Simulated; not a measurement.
# A low-energy model for PtBr2 (1T sheet): bands, U and J

Aim: U, U′ and J for the Pt eg shell of PtBr2 (1T sheet).

Calculated with an electronic-structure code; non-magnetic PBEsol, then constrained RPA, plane waves, PAW.

## (1) The starting structure

The cell holds 3 atoms: 1 Pt and 2 Br. Cell: a = 3.796 Å, b = 3.796 Å, c = 30.324 Å, α = 90.0°, β = 90.0°, γ = 120.0°. Vacuum lies along c.

The structure was relaxed with PBEsol. The structure was generated from a model, not taken from a measurement. The runs that relaxed it are not among those shown. The program's search for lower electronic states was switched off, so nothing shows that the state found is the lowest. Spin-orbit coupling is left out unless a step names it. The default PAW set here is soft_2. Its files were made with PBE. The Coulomb interaction is cut off across the vacuum.

## (2) PBEsol bands and orbital weights

This step: DFT, PBEsol, plane waves, PAW.

The input, input.yaml:

```yaml
crystal:
  lattice:
    - [0.0, -2.68434173, 2.68434173]
    - [2.68434173, 0.0, -2.68434173]
    - [17.50741215, 17.50741215, 17.50741215]
  atoms:
    - { symbol: Pt, position: [0.0, 0.0, 0.3176038264] }
    - { symbol: Br, position: [0.3333333333, 0.6666666667, 0.364040169] }
    - { symbol: Br, position: [0.6666666667, 0.3333333333, 0.2711674838] }
  periodic: [true, true, false]
kpoints:
  mp_grid: { grid: [6, 6, 1] }
  band_path:
    path:
      - [0.0, 0.0, 0.0]
      - [0.5, 0.0, 0.0]
      - [0.33333333, 0.33333333, 0.0]
      - [0.0, 0.0, 0.0]
    npoints: 10
hamiltonian:
  xc: pbesol
scf:
  occupations: { method: gaussian, width: 0.08 }
  n_extra_bands: 19
  max_iter: 150
  lower_state_search: "off"
output:
  eigenvalues: true
  forces: true
  stress: true
  fatbands: true
  write_density: true
  write_potential: true
  elf: true
  volumetric_format: npy
```

Launch:

```
$ dft run input.yaml --threads 8 --pin off --max-ram 14745MiB --backend cpu --events-out ev --progress --plain --runs-dir out
```

Numbers of over 12 decimals in the logs are rounded to 6 here.

The log of the run:

```text
scf.n_extra_bands = 19 over 16 filled bands (N_el = 32.0): the run solves 35 bands
Engine: dft, aarch64-unknown-linux-gnu
Pseudopotentials: kind: paw
Pseudopotential: Pt, paw, valence charge 18, recommended cutoff 420 eV (normal), Pt.paw
Pseudopotential: Br, paw, valence charge 7, recommended cutoff 420 eV (normal), Br.paw
Functional definition: PBEsol
  exchange = pbesol_x
  correlation = pbesol_c
Crystal: 3 atoms, lattice volume = 378.459 Å³
Basis set: ecut = 420 eV, 7397 PW (Γ), exchange–correlation on 54×54×432 points (8 copies of the dense FFT grid, shifted against one another)
Bands: 35, of which v1, the nominal top of the filled ones, is band 16 counted from 1 (15 counted from 0)
Symmetry: 12 space group operations
Space group: P-3m1 (ITA 164), of the structure as read, at distance tolerance 7.2e-5 Å
k-points: 7 of 36
Non-local potential: Pt, projectors of the file, l = 0: 3, l = 1: 2, l = 2: 2, l = 3: 1
Non-local potential: Br, projectors of the file, l = 0: 2, l = 1: 2, l = 2: 2
PAW form: soft (Blöchl's): semilocal exchange-correlation on the pseudo side does not see the compensation charge
PAW frozen core: Pt, regenerated for the run's functional, and the local potential with it (the file was generated under x = pbe(κ = 0.804, μ = 0.219515), c = pbe(β = 0.066725))
PAW frozen core: Br, regenerated for the run's functional, and the local potential with it (the file was generated under x = pbe(κ = 0.804, μ = 0.219515), c = pbe(β = 0.066725))
PAW one-centre angular grid: Pt, 590 points (default); XC on 64 Gauss nodes
PAW one-centre angular grid: Br, 110 points (default); XC on 64 Gauss nodes
Initial density: superposition of atomic densities (neutral atoms: chi_scale 0, normalization atom), corrected by the library's trained network
Initial wavefunctions: pseudopotential atomic-orbital guess
Functional: x = pbesol(κ = 0.804, μ = 0.123457), c = pbesol(β = 0.046)
SCF iter   1: F=—  HF=-17856.363574 eV  |F-HF|=—  |Δ(HF+E_count)|=         —  Δρ=3.40e-3  dr2=4.53e-2  ethr=1.77e-3  ⟨swp⟩=12.1  Hψ=1952  notcnv=0  defer=55
preconditioner: auto → LDOS  [insulator: Δε(μ)=0.274 eV  Ē_g=13.490 eV  σ=0.080 eV  W_gap=0.71  n_scr=16 (ndim 8)  ℏωp=9.4 eV  f_vac=0.780  D(μ)=6.01/eV (n_scr^D=16)  ε∞_Penn≈1.5  β→1.0]
SCF iter   2: F=—  HF=-17856.356869 eV  |F-HF|=—  |Δ(HF+E_count)|=   6.71e-3  Δρ=1.45e-3  dr2=1.64e-2  ethr=1.41e-4  ⟨swp⟩=3.6  Hψ=536  notcnv=0  defer=86
SCF iter   3: F=—  HF=-17856.356139 eV  |F-HF|=—  |Δ(HF+E_count)|=   7.29e-4  Δρ=1.18e-3  dr2=7.38e-3  ethr=5.12e-5  ⟨swp⟩=2.4  Hψ=299  notcnv=0  defer=86
SCF iter   4: F=—  HF=-17856.356011 eV  |F-HF|=—  |Δ(HF+E_count)|=   1.28e-4  Δρ=8.34e-4  dr2=4.56e-3  ethr=2.31e-5  ⟨swp⟩=2.7  Hψ=261  notcnv=0  defer=86
SCF iter   5: F=—  HF=-17856.355535 eV  |F-HF|=—  |Δ(HF+E_count)|=   4.77e-4  Δρ=4.49e-4  dr2=1.21e-3  ethr=1.43e-5  ⟨swp⟩=2.6  Hψ=218  notcnv=0  defer=86
SCF iter   6: F=—  HF=-17856.355555 eV  |F-HF|=—  |Δ(HF+E_count)|=   2.02e-5  Δρ=1.37e-4  dr2=1.19e-4  ethr=3.79e-6  ⟨swp⟩=2.6  Hψ=248  notcnv=0  defer=86
SCF iter   7: F=—  HF=-17856.355580 eV  |F-HF|=—  |Δ(HF+E_count)|=   2.54e-5  Δρ=1.74e-5  dr2=1.02e-6  ethr=3.72e-7  ⟨swp⟩=3.3  Hψ=313  notcnv=0  defer=86
SCF iter   8: F=—  HF=-17856.355692 eV  |F-HF|=—  |Δ(HF+E_count)|=   1.11e-4  Δρ=7.41e-6  dr2=2.83e-7  ethr=3.20e-9  ⟨swp⟩=3.4  Hψ=449  notcnv=0  defer=86
SCF iter   9: F=-17856.355692 eV  HF=-17856.355692 eV  |F-HF|=8.23e-9  |Δ(HF+E_count)|=   2.50e-7  Δρ=2.82e-6  dr2=3.46e-8  ethr=3.13e-10  ⟨swp⟩=30.1  Hψ=3046  notcnv=0
SCF 1 converged in 9 iterations: F = -17856.355692 eV  dr2 = 3.46e-8
  greatest PAW one-centre occupation: 1.000 electrons in one spin orbital (limit 2), on the Pt atom at site 0 (counted from 0), in its partial waves of l = 0
NSCF: frozen V_eff on 31 k-points
SCF converged after 9 iterations
Free energy (F): -17856.355692 eV
Harris-Foulkes:  -17856.355692 eV  (|F-HF|=8.23e-9)
Internal energy: -17856.336221 eV  (E = F + TS)
E sigma→0 (E₀):  -17856.345956 eV
Entropy (-TS):   -0.019471 eV (-6.490 meV/atom)
Fermi energy:    -4.917706 eV
--- Per-component energies (eV) ---
  E_band       = -806.141933
  E_kinetic    = 903.406221
  E_local      = -50010.503141  (includes V_loc(G=0)·N_el)
  E_nonlocal   = 346.465274
  E_hartree    = 24388.090323
  E_xc         = -780.080989
  E_vxc        = -506.007411  (∫ρ·V_xc dr)
  E_paw        = -13723.508961  (= ΣΔE_a)
  E_vpaw       = -315.675408  (= ΣTr[D̂ρ^β])
  E_aug_tail   = 0.000192  (compensation charges beyond the density's cutoff)
  E_ewald      = 21019.323339
  E_core_change = 0.471522  (= ΣΔE_core)
  E_smearing   = -0.019471  (= −TS)
  E_closure    = -0.000000  (closes the sum)
  Σ components = -17856.355692   (vs F -17856.355692, Δ=0.00e0)
--- Forces (eV/Å), atoms counted from 1 ---
  atom   1  Pt     0.00000000     0.00000000     0.00000000
  atom   2  Br     0.00125741     0.00125741     0.00125741
  atom   3  Br    -0.00125741    -0.00125741    -0.00125741
  max |Σ_I F_I| component: 9.32e-18 eV/Å
--- 2D stress c σ (N/m, compression-positive) ---
        0.004559      -0.002279      -0.002279
       -0.002279       0.004559      -0.002279
       -0.002279      -0.002279       0.004559
  P = ½ c Tr σ = 0.0068 N/m
--- Band table (eV; the first three rows and the last of 7) ---
  k-point 0: bands = [... 12 lower, -7.6818, -7.6818, -7.0808, -4.4164, -4.4164, -2.5608, -1.0009 (-1.0010°), -0.3584 (-0.3627°), ... 15 higher]
  k-point 1: bands = [... 12 lower, -7.5928, -7.0156, -6.5806, -5.1088, -4.5950, -1.6926, -0.2338 (-0.2344°), 0.0850 (0.0797°), ... 15 higher]
  k-point 2: bands = [... 12 lower, -7.6846, -6.9831, -6.6976, -4.9901, -4.6172, -1.5720, -0.1080 (-0.1080°), 0.9826 (0.9813°), ... 15 higher]
  k-point 6: bands = [... 12 lower, -7.4455, -6.7780, -6.7780, -4.9520, -4.9520, -1.0570, 1.7510, 1.7510, ... 15 higher]
  ° read free of the cell's end (the report's vacuum.weakly_bound_levels)
```

Run time: 3.7 s. Hardware: 8 threads of Arm Neoverse V2, shared host; peak memory 0.82 GiB; 27 s of CPU time.

The electronic bands at the labelled points (eV, zero at the Fermi level):

| point | band 13 | band 14 | band 15 | band 16 | band 17 | band 18 | band 19 | band 20 |
| --- | --- | --- | --- | --- | --- | --- | --- | --- |
| Γ | -2.76 | -2.76 | -2.16 | 0.50 | 0.50 | 2.36 | 3.92 | 4.56 |
| halfway | -2.71 | -1.99 | -1.63 | -0.31 | 0.26 | 3.64 | 4.61 | 5.36 |
| M | -2.83 | -2.29 | -2.15 | 0.35 | 0.41 | 2.96 | 4.70 | 6.65 |
| halfway | -2.49 | -2.12 | -1.98 | 0.03 | 0.24 | 3.45 | 5.64 | 6.95 |
| K | -2.53 | -1.86 | -1.86 | -0.03 | -0.03 | 3.86 | 6.67 | 6.67 |
| halfway | -2.54 | -1.84 | -1.75 | -0.11 | -0.10 | 3.87 | 5.24 | 5.33 |
| Γ | -2.76 | -2.76 | -2.16 | 0.50 | 0.50 | 2.36 | 3.92 | 4.56 |

Of the projections kept (Pt 5d, Br 4p), the largest for each band there; the rest of the weight can lie on other orbitals:

| point | band 13 | band 14 | band 15 | band 16 | band 17 | band 18 | band 19 | band 20 |
| --- | --- | --- | --- | --- | --- | --- | --- | --- |
| Γ | Br 4p 0.99 | Br 4p 0.99 | Pt 5d 0.76 | Br 4p 0.56 | Br 4p 0.56 | Br 4p 0.20 | - | - |
| M | Pt 5d 0.87 | Pt 5d 1.00 | Pt 5d 0.91 | Pt 5d 0.51 | Br 4p 0.53 | Br 4p 0.27 | Br 4p 0.01 | Br 4p 0.01 |
| K | Pt 5d 0.97 | Pt 5d 0.77 | Pt 5d 0.77 | Pt 5d 0.52 | Pt 5d 0.52 | Br 4p 0.30 | Pt 5d 0.01 | Pt 5d 0.01 |
| Γ | Br 4p 0.99 | Br 4p 0.99 | Pt 5d 0.76 | Br 4p 0.56 | Br 4p 0.56 | Br 4p 0.20 | - | - |

ELF in the ca plane at fractional y = 0.000, with atoms of Pt within 0.2 Å of it. It is the smooth field of the valence electrons, not physical close to the nuclei.

Ten even steps from '0' (0.00) to '9' (0.74), each cell a mean:
```
00000000000000000001246898742100000000000000
00000000000000000011234676432110000000000000
00000000000000001245543343335542100000000000
00000000000000012578874222468875310000000000
00000000000000013689996212589997410000000000
00000000000000013689985212479986410000000000
00000000000000001356753333356764200000000000
00000000000000000122333465333321000000000000
00000000000000000001235788632100000000000000
00000000000000000001247989853100000000000000
```
Columns run along c (16.0 Å, from fractional 0.03 to 0.56 of the cell), rows up along a (3.8 Å). Atoms in or near the plane, at fractional coordinates: Pt at (0.32, 0.00).

Electrostatic potential energy in the ca plane at fractional y = 0.000, with atoms of Pt within 0.2 Å of it. With pseudopotentials it is smooth inside the atoms' cores, unlike the true potential.

Values in eV, 6 rows by 16 columns, each cell a mean:
```
  0   0   0   0   0   0   0  -4 -37 -35  -3   0   0   0   0   0
  0   0   0   0   0   0  -1  -4 -12 -11  -3  -1   0   0   0   0
  0   0   0   0   0   0  -2  -6  -4  -4  -6  -1   0   0   0   0
  0   0   0   0   0   0  -2  -6  -4  -4  -5  -1   0   0   0   0
  0   0   0   0   0   0  -1  -3 -21 -19  -3  -1   0   0   0   0
  0   0   0   0   0   0   0  -4 -40 -38  -3   0   0   0   0   0
```
Columns run along c (16.0 Å, from fractional 0.03 to 0.56 of the cell; values clipped at the 3rd and 97th percentile), rows up along a (3.8 Å). Atoms in or near the plane, at fractional coordinates: Pt at (0.32, 0.00).

## (3) Constrained RPA: Pt eg, bands v1 to c1, 6×6×1 mesh, medium accuracy

Constrained RPA screens the interaction with every transition except those inside the target bands, which a later many-body model would treat itself.

This step: constrained RPA on PBEsol, plane waves, PAW.

input.yaml, the sections that differ from step 2:

```yaml
kpoints:
  mp_grid: { grid: [6, 6, 1] }
output:
  crpa:
    kmesh: [6, 6, 1]
    target_bands: [v1, c1]
    projections: [{ species: Pt, l: d, shell: 5, orbitals: [dz2, dx2-y2] }]
  local_orbitals:
    kmesh: [12, 12, 1]
    orbitals: [{ species: Pt, l: d, shell: 5, orbitals: [dz2, dx2-y2] }]
    window: { bands: [v1, c1] }
    seedname: lo
# crystal, hamiltonian, scf: as in step 2
```

The log of the run:

```text
[...]
Crystal: 3 atoms, lattice volume = 378.459 Å³
Basis set: ecut = 420 eV, 7397 PW (Γ)
Bands: 35, of which v1, the nominal top of the filled ones, is band 16 counted from 1 (15 counted from 0)
Symmetry: 12 space group operations
[...]
k-points: 7 of 36
[...]
SCF iter   1: F=—  HF=-17856.363845 eV  |F-HF|=—  |Δ(HF+E_count)|=         —  Δρ=3.40e-3  dr2=4.52e-2  ethr=1.77e-3  ⟨swp⟩=12.1  Hψ=1951  notcnv=0  defer=55
[...]
SCF iter   9: F=-17856.355831 eV  HF=-17856.355831 eV  |F-HF|=1.83e-8  |Δ(HF+E_count)|=   2.17e-7  Δρ=2.88e-6  dr2=4.01e-8  ethr=3.13e-10  ⟨swp⟩=18.1  Hψ=1953  notcnv=0
SCF 1 converged in 9 iterations: F = -17856.355831 eV  dr2 = 4.01e-8
[...]
NSCF: frozen V_eff on 22 k-points
[...]
cRPA screening: q 1/36
cRPA screening: q 2/36
cRPA screening: q 8/36 (q-point 3)
cRPA screening: q 14/36 (q-point 4)
cRPA screening: q 17/36 (q-point 8)
cRPA screening: q 23/36 (q-point 9)
cRPA screening: q 35/36 (q-point 15)
SCF converged after 9 iterations
Free energy (F): -17856.355831 eV
[...]
Internal energy: -17856.336360 eV  (E = F + TS)
E sigma→0 (E₀):  -17856.346096 eV
Entropy (-TS):   -0.019471 eV (-6.490 meV/atom)
Fermi energy:    -4.917700 eV
[...]
--- Band table (eV; the first three rows and the last of 7) ---
  k-point 0: bands = [... 12 lower, -7.6818, -7.6818, -7.0808, -4.4164, -4.4164, -2.5607, -1.0009, -0.3616, ... 15 higher]
  k-point 1: bands = [... 12 lower, -7.5928, -7.0156, -6.5806, -5.1088, -4.5950, -1.6925, -0.2343, 0.0814, ... 15 higher]
  k-point 2: bands = [... 12 lower, -7.6846, -6.9831, -6.6976, -4.9901, -4.6172, -1.5720, -0.1079, 0.9815, ... 15 higher]
  k-point 6: bands = [... 12 lower, -7.4455, -6.7780, -6.7780, -4.9520, -4.9520, -1.0571, 1.7510, 1.7510, ... 15 higher]
  the weakly bound empty levels are not read free of the cell's end (no_gap_told)
--- cRPA (band scheme, projected local orbitals): target bands 16..17 (1-based), 2 Wannier function(s), 6×6×1 mesh, 34 bands' worth read of 39 solved, ecut_chi 136.0 eV, v(q+G=0) probe_charge, pair densities all_electron ---
  bands read: the sum over 34 bands ends inside a degenerate multiplet in 2 slots, whose members it reads at an even weight; the widest, k=14: bands 34 to 35 (counted from 1) at 1/2 each
  χ-basis size per q: N_G = 1352..1425
  window electrons = 2.0000, filled by tetrahedron_uncorrected; constrained ε̄⁻¹(q = 0, 0) head = 0.639102; min gauge Gram eig = 0.3924
  Kanamori averages over each shell's own Wannier functions (sites counted from 0, functions from 1):
    Site 0, 5D, 2 of 5 d orbitals (Wannier functions 1, 2; wannier90's mr 1, 4):
      screened: U = 2.5737 eV, U' = 2.1303 eV, J = 0.2217 eV
      screened, to within: U = 7.3e-3 eV, U' = 7.3e-3 eV, J = 2.9e-4 eV
      bare: V = 8.4025 eV, V' = 7.5802 eV, J = 0.4112 eV
  Hermiticity witness max|P − P†| over intra, direct and exchange elements: 6.22e-15 eV (screened), 8.88e-16 eV (bare)
  Reality witness max|Im| over intra, direct and exchange elements: 2.49e-16 eV (screened), 1.63e-17 eV (bare)
```

The job ended after 58 s (8 threads; peak memory 2.8 GiB).

Numbers from this step:

```
U                                                 : 2.574 eV
U prime (inter-orbital)                           : 2.130 eV
J                                                 : 0.2217 eV
bare V                                            : 8.402 eV
bare J                                            : 0.4112 eV
stated bound on U                                 : 0.007251 eV
U over bare V                                     : 0.3063
electrons in the window                           : 2.000
head of the constrained inverse dielectric matrix : 0.6391
least eigenvalue of the projection's overlap      : 0.3924
target functions                                  : 2
bands in the sums                                 : 34
r.m.s. miss of the model bands                    : 2.58e-4 eV
width of the target bands                         : 0.8119 eV
weight of the projected orbitals in the window    : 0.4888
```

On the Pt eg shell, screening brings the on-site interaction from 8.4 eV down to U = 2.57 eV.

Kanamori averages over each shell's functions. Crpa shells, by row:

| site | element | shell | orbitals | U (eV) | U' (eV) | J (eV) | bare V (eV) | bare V' (eV) | bare J (eV) | bound on U (eV) |
| --- | --- | --- | --- | --- | --- | --- | --- | --- | --- | --- |
| 1 | Pt | 5D | 2 | 2.574 | 2.13 | 0.2217 | 8.402 | 7.58 | 0.4112 | 0.007251 |

Density-density elements U_iijj, eV. U matrix, by row:

| orbital | Pt1 dz2 | Pt1 dx2-y2 |
| --- | --- | --- |
| Pt1 dz2 | 2.574 | 2.13 |
| Pt1 dx2-y2 | 2.13 | 2.574 |

Exchange elements U_ijji, eV. J matrix, by row:

| orbital | Pt1 dz2 | Pt1 dx2-y2 |
| --- | --- | --- |
| Pt1 dz2 | - | 0.222 |
| Pt1 dx2-y2 | 0.222 | - |

Projected local orbitals of the target window. The electronic bands at the labelled points (eV, zero at the Fermi level; # counts the bands kept):

| point | #1 | #2 |
| --- | --- | --- |
| Γ | 0.50 | 0.50 |
| halfway | -0.31 | 0.26 |
| M | 0.35 | 0.41 |
| halfway | 0.03 | 0.24 |
| K | -0.03 | -0.03 |
| halfway | -0.11 | -0.10 |
| Γ | 0.50 | 0.50 |

The same for Kohn-Sham, solved directly:

| point | #1 | #2 |
| --- | --- | --- |
| Γ | 0.50 | 0.50 |
| M | 0.35 | 0.41 |
| K | -0.03 | -0.03 |
| Γ | 0.50 | 0.50 |

The first set of electronic bands as a text plot (rows in eV):

```
    0.5 |***                                                 ****
    0.5 |
    0.4 |   **              **
    0.4 | **              **  *                            *****
    0.3 |     **        **  ****
    0.3 |             **  **   ***
    0.3 |       **  **            *
    0.2 |         **               *
    0.2 |                       **                       **
    0.2 |               **          *        *****
    0.1 |   **                       *
    0.1 |                         *
    0.1 |                             **   **     **       **
    0.0 |                                             ***
    0.0 |                          *    *
    0.0 |             **                 **
   -0.1 |                           *
   -0.1 |                            ****           **
   -0.1 |     **                           **       **
   -0.2 |                                                **
   -0.2 |           **                       **   **  ***
   -0.2 |                                      ***
   -0.3 |
   -0.3 |       ****
         Γ                   M           K                      Γ
```

Onsite levels, by row:

| orbital | level less Fermi level (eV) |
| --- | --- |
| Pt1 dz2 | 0.086 |
| Pt1 dx2-y2 | 0.086 |

Largest distinct elements between sites. Hoppings, by row:

| from | to | cell | distance (Å) | t (eV) |
| --- | --- | --- | --- | --- |
| Pt1 dx2-y2 | Pt1 dx2-y2 | -2 -2 0 | 7.592 | 0.1146 |
| Pt1 dz2 | Pt1 dz2 | -2 0 0 | 7.592 | 0.0844 |
| Pt1 dz2 | Pt1 dx2-y2 | -2 0 0 | 7.592 | 0.0524 |
| Pt1 dx2-y2 | Pt1 dx2-y2 | 0 2 0 | 7.592 | 0.0239 |
| Pt1 dx2-y2 | Pt1 dx2-y2 | -3 -3 0 | 11.39 | 0.0149 |
| Pt1 dz2 | Pt1 dz2 | 3 0 0 | 11.39 | 0.0106 |
| Pt1 dz2 | Pt1 dz2 | 1 -1 0 | 6.575 | 0.0102 |
| Pt1 dz2 | Pt1 dz2 | -1 -1 0 | 3.796 | -0.0075 |
| Pt1 dx2-y2 | Pt1 dz2 | 3 0 0 | 11.39 | 0.0074 |
| Pt1 dx2-y2 | Pt1 dx2-y2 | -1 -2 0 | 6.575 | 0.0074 |
| Pt1 dx2-y2 | Pt1 dx2-y2 | 2 3 0 | 10.04 | 0.0066 |
| Pt1 dz2 | Pt1 dz2 | -2 -2 0 | 7.592 | -0.0063 |

[end of part 1 of 2]

[Paths, hosts, dates, memory and timing lines, banners, echoed tables and standing remarks are left out of the program output.]

[Logs are printed without paths, hosts, clocks, repeated set-up lines and the standing remarks that a program may print on its own settings, such as how far it seeks lower states.]

[Runs of the session that timed out or met a known fault of the program may be left out.]

[Hosts, paths, dates, database ids (printed as entryN), source tags and the programs' standing remarks are cut or masked in the printed files.]
